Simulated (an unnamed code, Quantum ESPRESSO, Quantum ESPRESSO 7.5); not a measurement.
# The work function of Ta(100), 5 layers, one monolayer of P on bridge sites, level by level

Aim: the work function of each face of Ta(100), 5 layers, one monolayer of P on bridge sites, and how it moves with functional, pseudopotentials and boundary condition.

Method: plane-wave DFT, PBE, GBRV ultrasoft pseudopotentials (geometry and cross-check by the unnamed code with PAW datasets; geometry under PBE), in Quantum ESPRESSO 7.5.

This is a report of a sequence of runs, with most program output left out.

## 1. Starting point

The cell holds 6 atoms: 5 Ta and 1 P. Its edges and angles: a = 3.310 Å, b = 3.310 Å, c = 25.620 Å, α = 90.0°, β = 90.0°, γ = 90.0°. It derives from Ta. Vacuum lies along c.

## 2. Relaxation with the unnamed code

The geometry comes first, from a plane-wave PAW code, so that the later runs on this slab share one structure.

input.yaml reads:

```yaml
crystal:
  lattice:
    - [3.31, 0.0, 0.0]
    - [0.0, 3.31, 0.0]
    - [0.0, 0.0, 25.62]
  atoms:
    - { symbol: Ta, position: [0.0, 0.0, 0.3239656518] }
    - { symbol: Ta, position: [0.5, 0.5, 0.3885636222] }
    - { symbol: Ta, position: [0.0, 0.0, 0.4531615925] }
    - { symbol: Ta, position: [0.5, 0.5, 0.5177595628] }
    - { symbol: Ta, position: [0.0, 0.0, 0.5823575332] }
    - { symbol: P, position: [0.5, 0.0, 0.6690567044] }
kpoints:
  mp_grid: { grid: [8, 8, 1] }
hamiltonian:
  xc: pbe
scf:
  occupations: { method: fermi_dirac, width: 0.1 }
  convergence: { dr2_threshold: 1.0e-08 }
efield:
  axis: 3
  dipole_correction: true
  ramp_position: 0.97
  ramp_width: 0.04
relax:
  f_tol: 0.01
  constraints: [{ sites: [0, 1, 2] }]
output:
  write_potential: true
  write_density: true
  volumetric_format: npy
```

Started as:

```sh
dft run input.yaml --threads 4 --pin off --max-ram 8192MiB --backend cpu --events-out ev --progress --plain --runs-dir out
```

The job ended after 34 s (4 threads of Arm Neoverse V2, shared host; peak memory 0.67 GiB; 2.1 min of CPU time).

Relaxation path:

```tsv
step	energy less that of the first step (eV)	largest force component (eV/Å)
1	0.0000	1.7187
2	-0.4472	1.1300
3	-0.5208	1.0547
4	-0.5640	0.1867
5	-0.5681	0.0385
6	-0.5682	0.0030
```

The atoms that moved most (Å):

```tsv
atom	dx	dy	dz	length
P6	0.000	0.000	-0.452	0.452
Ta4	0.000	0.000	0.031	0.031
Ta5	0.000	0.000	0.028	0.028
```

Final coordinates:

```cif
data_structure
_symmetry_space_group_name_H-M 'P 1'
_symmetry_Int_Tables_number 1
_cell_length_a 3.3100
_cell_length_b 3.3100
_cell_length_c 25.6200
_cell_angle_alpha 90.000
_cell_angle_beta 90.000
_cell_angle_gamma 90.000
_cell_volume 280.70
loop_
_atom_site_label
_atom_site_type_symbol
_atom_site_fract_x
_atom_site_fract_y
_atom_site_fract_z
_atom_site_occupancy
Ta1 Ta 0.00000 0.00000 0.32397 1
Ta2 Ta 0.50000 0.50000 0.38856 1
Ta3 Ta 0.00000 0.00000 0.45316 1
Ta4 Ta 0.50000 0.50000 0.51895 1
Ta5 Ta 0.00000 0.00000 0.58344 1
P6 P 0.50000 0.00000 0.65141 1
```

The relaxation lowers the energy by 95 meV an atom. Held were the atoms numbered 1, 2 and 3; the forces quoted are those on the free ones.

Read from the output:

- free energy: -50414.0658 eV
- energy at zero smearing: -50413.9571 eV
- smearing term TS: 0.2174 eV
- Fermi energy: 3.803 eV
- symmetry operations: 4
- work function of the upper face: 5.253 eV
- work function of the lower face: 3.967 eV
- dipole along the normal: -0.07784 e·Å

## 3. Self-consistent run

A dipole correction (tefield, dipfield, eamp = 0) lets each face keep its own vacuum level; its ramp sits in the vacuum at emaxpos, and symmetry is switched off.

Level of this step: plane-wave DFT, PBE, GBRV ultrasoft pseudopotentials (Quantum ESPRESSO 7.5).

scf.in reads:

```
&control
  prefix = 'scf'
  outdir = './out'
  pseudo_dir = './pseudo'
  calculation = 'scf'
  tprnfor = .true.
  tefield = .true.
  dipfield = .true.
/
&system
  ibrav = 0
  nat = 6
  ntyp = 2
  ecutwfc = 40
  ecutrho = 200
  occupations = 'smearing'
  smearing = 'mv'
  degauss = 0.02
  edir = 3
  emaxpos = 0.97
  eopreg = 0.04
  eamp = 0.0
/
&electrons
  conv_thr = 1e-07
  mixing_beta = 0.4
  electron_maxstep = 120
  mixing_mode = 'local-TF'
/
ATOMIC_SPECIES
  Ta  180.9479  ta_pbe_v1.uspp.F.UPF
  P   30.9738  p_pbe_v1.5.uspp.F.UPF
CELL_PARAMETERS angstrom
  3.31000000000000 0.00000000000000 0.00000000000000
  0.00000000000000 3.31000000000000 0.00000000000000
  0.00000000000000 0.00000000000000 25.62000000000000
ATOMIC_POSITIONS crystal
  Ta  0.000000000000 0.000000000000 0.323965651800
  Ta  0.500000000000 0.500000000000 0.388563622200
  Ta  0.000000000000 0.000000000000 0.453161592500
  Ta  0.500000000000 0.500000000000 0.518950401106
  Ta  0.000000000000 0.000000000000 0.583436557431
  P   0.500000000000 0.000000000000 0.651410684259
K_POINTS automatic
  8 8 1 0 0 0
```

Started as:

```sh
OMP_NUM_THREADS=1 mpirun -n 4 pw.x -nk 4 -in scf.in > scf.out
```

This step gave:

```
free energy             : -9859.9758 eV
Fermi energy            : 3.800 eV
dipole along the normal : -0.07480 e·Å
```

The run needed 32 iterations to bring the estimated error under 1e-07 Ry; the largest force on any atom, held or free, is 1.38 eV/Å.

## 4. Potential by pp.x

plot_num = 11 writes the bare and Hartree potential. It leaves out exchange and correlation, which fade slowly, so it flattens close to the surface.

pot.in reads:

```
&inputpp
  prefix = 'scf'
  outdir = './out'
  filplot = 'pot.dat'
  plot_num = 11
/
```

Started as:

```sh
OMP_NUM_THREADS=1 mpirun -n 4 pp.x -in pot.in > pot.out
```

This step gave:

* work function of the upper face: 5.219 eV
* slope of the potential above: 5.49e-5 eV/Å
* upper vacuum line continued to the top atoms, over the Fermi level: 5.219 eV
* work function of the lower face: 3.983 eV
* slope of the potential below: -0.001107 eV/Å
* lower vacuum line continued to the bottom atoms, over the Fermi level: 3.976 eV

Electrostatic potential energy of an electron, with the sawtooth; zero at the Fermi level. Potential energy, planar mean against z:

z (Å), potential energy, planar mean (eV) and a bar from the least value:
```
      0.0       4.29 ############################
      0.5       3.98 ###########################
      1.0       3.98 ###########################
      1.5       3.98 ###########################
      2.0       3.98 ###########################
      2.5       3.98 ###########################
      3.0       3.98 ###########################
      3.5       3.98 ###########################
      4.0       3.98 ###########################
      4.5       3.97 ###########################
      5.0       3.94 ###########################
      5.5       3.86 ###########################
      6.0       3.64 ###########################
      6.5       3.01 #########################
      7.0       1.31 ######################
      7.5      -2.79 #############
      8.0      -5.16 ########
      8.5      -5.48 #######
      9.0      -6.14 ######
      9.5      -5.42 #######
     10.0      -4.88 #########
     10.5      -5.75 #######
     11.0      -5.84 #######
     11.5      -4.89 #########
     12.0      -5.25 ########
     12.5      -5.80 #######
     13.0      -5.07 ########
     13.5      -4.98 ########
     14.0      -6.08 ######
     14.5      -5.96 ######
     15.0      -5.20 ########
     15.5      -4.25 ##########
     16.0      -3.12 ############
     16.5      -8.96 
     17.0      -6.68 #####
     17.5       1.55 ######################
     18.0       4.36 ############################
     18.5       5.02 ##############################
     19.0       5.17 ##############################
     19.5       5.21 ##############################
     20.0       5.22 ##############################
     20.5       5.22 ##############################
     21.0       5.22 ##############################
     21.5       5.22 ##############################
     22.0       5.22 ##############################
     22.5       5.22 ##############################
     23.0       5.22 ##############################
     23.5       5.22 ##############################
     24.0       5.22 ##############################
     24.5       5.22 ##############################
     25.0       5.04 ##############################
     25.5       4.44 ############################
```

Electrostatic potential energy in the ca plane at fractional y = 0.000, with atoms of Ta and P within 0.2 Å of it. With pseudopotentials it is smooth inside the atoms' cores, unlike the true potential.

Ten even steps from '0' (-24 eV) to '9' (5 eV), each cell a mean:
```
25523787425633688524632588999999999999999999
22225888632224788632224666789999999999999999
54457888764457888864455310268999999999999999
77788888887788888887775000048999999999999999
88888888888888888888875000048999999999999999
65678888876678888876665200058999999999999999
32236888642236888743234533589999999999999999
23324787423423788523433678899999999999999999
36733687336732688426842589999999999999999999
```
Columns run along c (16.0 Å, from fractional 0.31 to 0.93 of the cell; values clipped at the 3rd and 97th percentile), rows up along a (3.3 Å). Atoms in or near the plane, at fractional coordinates: Ta at (0.32, 0.00), Ta at (0.45, 0.00), Ta at (0.58, 0.00), P at (0.65, 0.50).

The vacuum is flat to 1.1 meV/Å, so its level is well defined. Inside the slab the curve depends on the local part of the pseudopotentials; only the vacuum level has a meaning of its own.

## 5. Macroscopic average

average.x takes the planar mean and smooths it over a window of one repeat.

avg.in reads:

```
1
pot.dat
1.0
619
3
3.1274967363
```

Started as:

```sh
OMP_NUM_THREADS=1 average.x < avg.in > avg.out
```

Numbers from this step:

| Property | Result |
| --- | --- |
| average.x's running mean inside the slab, on the run's own zero | -1.644 eV |
| mean potential by an exact Fourier window inside the slab, on the run's own zero | -1.645 eV |

Electrostatic potential energy of an electron, with the sawtooth; zero at the Fermi level; window 1.6550 Å. The potential energy by z:

```tsv
z (Å)	planar mean (eV)	running mean (eV)
0.0	4.29	4.40
0.5	3.98	4.10
1.0	3.98	3.99
1.5	3.98	3.98
2.0	3.98	3.98
2.5	3.98	3.98
3.0	3.98	3.98
3.5	3.98	3.98
4.0	3.98	3.97
4.5	3.97	3.96
5.0	3.94	3.92
5.5	3.86	3.79
6.0	3.64	3.45
6.5	3.01	2.52
7.0	1.32	0.418
7.5	-2.80	-2.13
8.0	-5.16	-4.32
8.5	-5.47	-5.52
9.0	-6.14	-5.62
9.5	-5.42	-5.49
10.0	-4.88	-5.42
10.5	-5.75	-5.47
11.0	-5.84	-5.47
11.5	-4.89	-5.38
12.0	-5.25	-5.31
12.5	-5.81	-5.31
13.0	-5.07	-5.30
13.5	-4.97	-5.41
14.0	-6.08	-5.62
14.5	-5.96	-5.68
15.0	-5.19	-5.08
15.5	-4.25	-4.42
16.0	-3.04	-5.54
16.5	-8.95	-5.89
17.0	-6.70	-4.28
17.5	1.58	-0.430
18.0	4.36	3.37
18.5	5.02	4.77
19.0	5.17	5.12
19.5	5.21	5.20
20.0	5.22	5.21
20.5	5.22	5.22
21.0	5.22	5.22
21.5	5.22	5.22
22.0	5.22	5.22
22.5	5.22	5.22
23.0	5.22	5.22
23.5	5.22	5.22
24.0	5.22	5.22
24.5	5.22	5.14
25.0	5.04	4.88
25.5	4.44	4.50
```

Where the running mean is not flat inside, average.x's window, rounded to the grid, doesn't match the spacings there.

## 6. Density by pp.x

plot_num = 0 writes the valence density.

rho.in reads:

```
&inputpp
  prefix = 'scf'
  outdir = './out'
  filplot = 'rho.dat'
  plot_num = 0
/
```

Started as:

```sh
OMP_NUM_THREADS=1 mpirun -n 4 pp.x -in rho.in > rho.out
```

Numbers from this step:

```
electrons by integration : 70.00 e
```

The valence density, planar mean oscillates, so the rows of the table below give means over windows of 1 Å about each position, cut where the curve ends. Its maxima inside the range that stand out by 2 % of the span (Å: e/Å³): 8.1: 0.847, 8.5: 0.881, 9.7: 0.897, 10.2: 0.885, 11.4: 0.894, 11.8: 0.894, 13.1: 0.889, 13.6: 0.898, 14.7: 0.874, 15.1: 0.848. Its minima: 8.3: 0.825, 9.1: 0.436, 9.9: 0.846, 10.8: 0.430, 11.6: 0.841, 12.4: 0.411, 13.3: 0.843, 14.1: 0.434, 14.9: 0.811.

Mean over planes. Valence density, planar mean against z; means over each step:

```tsv
z (Å)	valence density, planar mean (e/Å³)
3	2.0e-5
4	1.6e-4
5	0.00124
6	0.00957
7	0.0769
8	0.679
9	0.626
10	0.838
11	0.642
12	0.707
13	0.751
14	0.630
15	0.803
16	0.339
17	0.231
18	0.0532
19	0.00309
20	1.6e-4
21	9.5e-6
```

Valence density in the ca plane at fractional y = 0.000, with atoms of Ta and P within 0.2 Å of it. It is the smooth field of the valence electrons, not physical close to the nuclei.

Values in e/Å³, 5 rows by 16 columns, each cell a mean:
```
3.1 1.6 0.3 2.2 2.5 0.3 1.2 3.3 0.7 0.2 0.0 0.0 0.0 0.0 0.0 0.0
0.4 0.3 0.2 0.4 0.4 0.2 0.3 0.5 0.7 0.5 0.1 0.0 0.0 0.0 0.0 0.0
0.2 0.3 0.2 0.2 0.2 0.2 0.2 0.3 0.6 0.7 0.2 0.0 0.0 0.0 0.0 0.0
1.1 0.6 0.2 0.8 0.9 0.2 0.4 1.2 0.7 0.5 0.1 0.0 0.0 0.0 0.0 0.0
2.5 2.0 0.3 2.3 2.3 0.3 1.6 2.7 0.8 0.2 0.0 0.0 0.0 0.0 0.0 0.0
```
Columns run along c (16.0 Å, from fractional 0.31 to 0.93 of the cell), rows up along a (3.3 Å). Atoms in or near the plane, at fractional coordinates: Ta at (0.32, 0.00), Ta at (0.45, 0.00), Ta at (0.58, 0.00), P at (0.65, 0.50).

The density integrates to 70.000 electrons, as the 70 of the input ask.

## 7. Projected density of states

Projections on atomic orbitals tell which layers and orbitals hold the states near the zero of energy.

pdos.in reads:

```
&projwfc
  prefix = 'scf'
  outdir = './out'
  filpdos = 'pdos'
  Emin = -4.2
  Emax = 7.8
  DeltaE = 0.1
  ngauss = 0
  degauss = 0.01
/
```

Started as:

```sh
OMP_NUM_THREADS=1 mpirun -n 4 projwfc.x -in pdos.in > pdos.out
```

Read from the output:

* spilling of the projection: 0.0013

Projected DOS an atom over height of the atomic layer and energy from the Fermi level. Columns are the atomic layers from the bottom up.

Ten even steps from '_' (0.00 states/eV) to '@' (2.75 states/eV), each cell a mean:
```
##::::::::..
@@--::--==::
++----====--
++--====--..
++==++++==::
++++**++==::
++====++==--
----::::----
..::..::--::
--==------::
--==----==--
..::::::::::
..::::::::..
__......____
__......____
____________
____________
____________
____________
____________
____________
____________
```
Columns: height of the atomic layer (Å) from 8.3 to 16.7; rows upwards: energy from the Fermi level (eV) from -8.00 to 1.000.

The atomic orbitals miss 0.1 % of the occupied states; for empty states the projections can miss much more.

## 8. Self-consistent run: open boundaries by the effective screening medium

The effective screening medium with bc1 puts vacuum on both sides and removes the images along the normal. The slab must sit about z = 0, symmetry is kept, and the .esm1 file holds the planar potential.

esm.in reads:

```
&control
  prefix = 'esm'
  outdir = './out'
  pseudo_dir = './pseudo'
  calculation = 'scf'
  tprnfor = .true.
/
&system
  ibrav = 0
  nat = 6
  ntyp = 2
  ecutwfc = 40
  ecutrho = 200
  occupations = 'smearing'
  smearing = 'mv'
  degauss = 0.02
  assume_isolated = 'esm'
  esm_bc = 'bc1'
/
&electrons
  conv_thr = 1e-07
  mixing_beta = 0.4
  electron_maxstep = 120
  mixing_mode = 'local-TF'
/
ATOMIC_SPECIES
  Ta  180.9479  ta_pbe_v1.uspp.F.UPF
  P   30.9738  p_pbe_v1.5.uspp.F.UPF
CELL_PARAMETERS angstrom
  3.31000000000000 0.00000000000000 0.00000000000000
  0.00000000000000 3.31000000000000 0.00000000000000
  0.00000000000000 0.00000000000000 25.62000000000000
ATOMIC_POSITIONS crystal
  Ta  0.000000000000 0.000000000000 -0.163722516230
  Ta  0.500000000000 0.500000000000 -0.099124545830
  Ta  0.000000000000 0.000000000000 -0.034526575530
  Ta  0.500000000000 0.500000000000 0.031262233076
  Ta  0.000000000000 0.000000000000 0.095748389401
  P   0.500000000000 0.000000000000 0.163722516230
K_POINTS automatic
  8 8 1 0 0 0
```

Started as:

```sh
OMP_NUM_THREADS=1 mpirun -n 4 pw.x -nk 4 -in esm.in > esm.out
```

This step gave:

```
free energy                                                    : -9859.9754 eV
Fermi energy                                                   : -4.601 eV
vacuum line at the lower end of the cell, over the Fermi level : 3.971 eV
vacuum line at the upper end of the cell, over the Fermi level : 5.232 eV
```

The potential energy, planar mean oscillates, so the rows of the table below give means over windows of 1.71 Å about each position, cut where the curve ends. Its maxima inside the range that stand out by 2 % of the span (Å: eV): -2.6: -4.86, -0.9: -4.83, 0.8: -4.77, 3.4: -2.82. Its minima: -3.4: -6.17, -1.7: -6.13, 0.0: -5.81, 1.7: -6.27, 4.2: -9.78.

Electrostatic potential energy of an electron; zero at the Fermi level. Table of potential energy, planar mean by z; means over each step:

```tsv
z (Å)	potential energy, planar mean (eV)
-11.89	3.97
-10.18	3.97
-8.47	3.96
-6.76	3.65
-5.05	-1.81
-3.34	-5.57
-1.63	-5.45
0.08	-5.28
1.79	-5.65
3.50	-5.58
5.21	1.16
6.92	5.20
8.63	5.23
10.34	5.23
12.05	5.23
```

The vacuum levels are read from the outermost 0.7 Å of the cell on either side.

The run needed 48 iterations to bring the estimated error under 1e-07 Ry; the largest force on any atom, held or free, is 1.38 eV/Å.

The upper level is 5.232 eV against 5.219 eV from the periodic run.

## 9. Ground state: revPBE, GBRV ultrasoft

The geometry stays; functional or pseudopotentials change.

Level of this step: plane-wave DFT, revPBE, GBRV ultrasoft pseudopotentials made under PBE (Quantum ESPRESSO 7.5). input_dft overrides the functional of the files.

gbrv-revpbe.in is the input of step 8 with these lines changed:

```diff
@@ -1,3 +1,3 @@
 &control
-  prefix = 'esm'
+  prefix = 'gbrv-revpbe'
   outdir = './out'
@@ -13,2 +13,3 @@
   ecutrho = 200
+  input_dft = 'revpbe'
   occupations = 'smearing'
```

Started as:

```sh
OMP_NUM_THREADS=1 mpirun -n 4 pw.x -nk 4 -in gbrv-revpbe.in > gbrv-revpbe.out
```

This step gave:

- free energy: -9862.9509 eV
- Fermi energy: -4.516 eV
- vacuum line at the lower end of the cell, over the Fermi level: 3.873 eV
- vacuum line at the upper end of the cell, over the Fermi level: 5.159 eV

The potential energy, planar mean oscillates, so the rows of the table below give means over windows of 1.71 Å about each position, cut where the curve ends. Its maxima inside the range that stand out by 2 % of the span (Å: eV): -2.6: -4.92, -0.9: -4.87, 0.8: -4.82, 3.4: -2.87. Its minima: -3.4: -6.23, -1.7: -6.20, 0.0: -5.87, 1.7: -6.35, 4.2: -9.81.

Electrostatic potential energy of an electron; zero at the Fermi level. The potential energy, planar mean by z; means over each step:

z (Å), potential energy, planar mean (eV) and a bar from the least value:
```
   -11.89       3.87 ##########################
   -10.18       3.87 ##########################
    -8.47       3.86 ##########################
    -6.76       3.55 ##########################
    -5.05      -1.89 ###########
    -3.34      -5.63 
    -1.63      -5.51 #
     0.08      -5.34 #
     1.79      -5.72 
     3.50      -5.63 
     5.21       1.11 ###################
     6.92       5.13 ##############################
     8.63       5.16 ##############################
    10.34       5.16 ##############################
    12.05       5.16 ##############################
```

The upper face goes from 5.232 eV (PBE, GBRV) to 5.159 eV, a change of -0.073 eV.

## 10. Ground state: PBE, SG15 norm-conserving

Level of this step: plane-wave DFT, PBE, SG15 norm-conserving pseudopotentials (Quantum ESPRESSO 7.5).

sg15-pbe.in is the input of step 9 with these lines changed:

```diff
@@ -1,3 +1,3 @@
 &control
-  prefix = 'gbrv-revpbe'
+  prefix = 'sg15-pbe'
   outdir = './out'
@@ -11,5 +11,4 @@
   ntyp = 2
-  ecutwfc = 40
-  ecutrho = 200
-  input_dft = 'revpbe'
+  ecutwfc = 60
+  ecutrho = 240
   occupations = 'smearing'
@@ -27,4 +26,4 @@
 ATOMIC_SPECIES
-  Ta  180.9479  ta_pbe_v1.uspp.F.UPF
-  P   30.9738  p_pbe_v1.5.uspp.F.UPF
+  Ta  180.9479  Ta_ONCV_PBE-1.2.upf
+  P   30.9738  P_ONCV_PBE-1.2.upf
 CELL_PARAMETERS angstrom
```

Started as:

```sh
OMP_NUM_THREADS=1 mpirun -n 4 pw.x -nk 4 -in sg15-pbe.in > sg15-pbe.out
```

Read from the output:

| Property | Result |
| --- | --- |
| free energy | -33963.7106 eV |
| Fermi energy | -4.593 eV |
| vacuum line at the lower end of the cell, over the Fermi level | 3.958 eV |
| vacuum line at the upper end of the cell, over the Fermi level | 5.229 eV |

(Part 1 of 2 ends here.)

[Logs are printed without paths, hosts, clocks, repeated set-up lines and the standing remarks that a program may print on its own settings, such as how far it seeks lower states.]

[Hosts, paths, dates, database ids (printed as entryN), source tags and the programs' standing remarks are cut or masked in the printed files.]

[Maps of the electrostatic potential energy from the unnamed code leave out the sawtooth potential of an applied field or a dipole correction, so their vacuum need not be flat; planar profiles and work functions include it.]
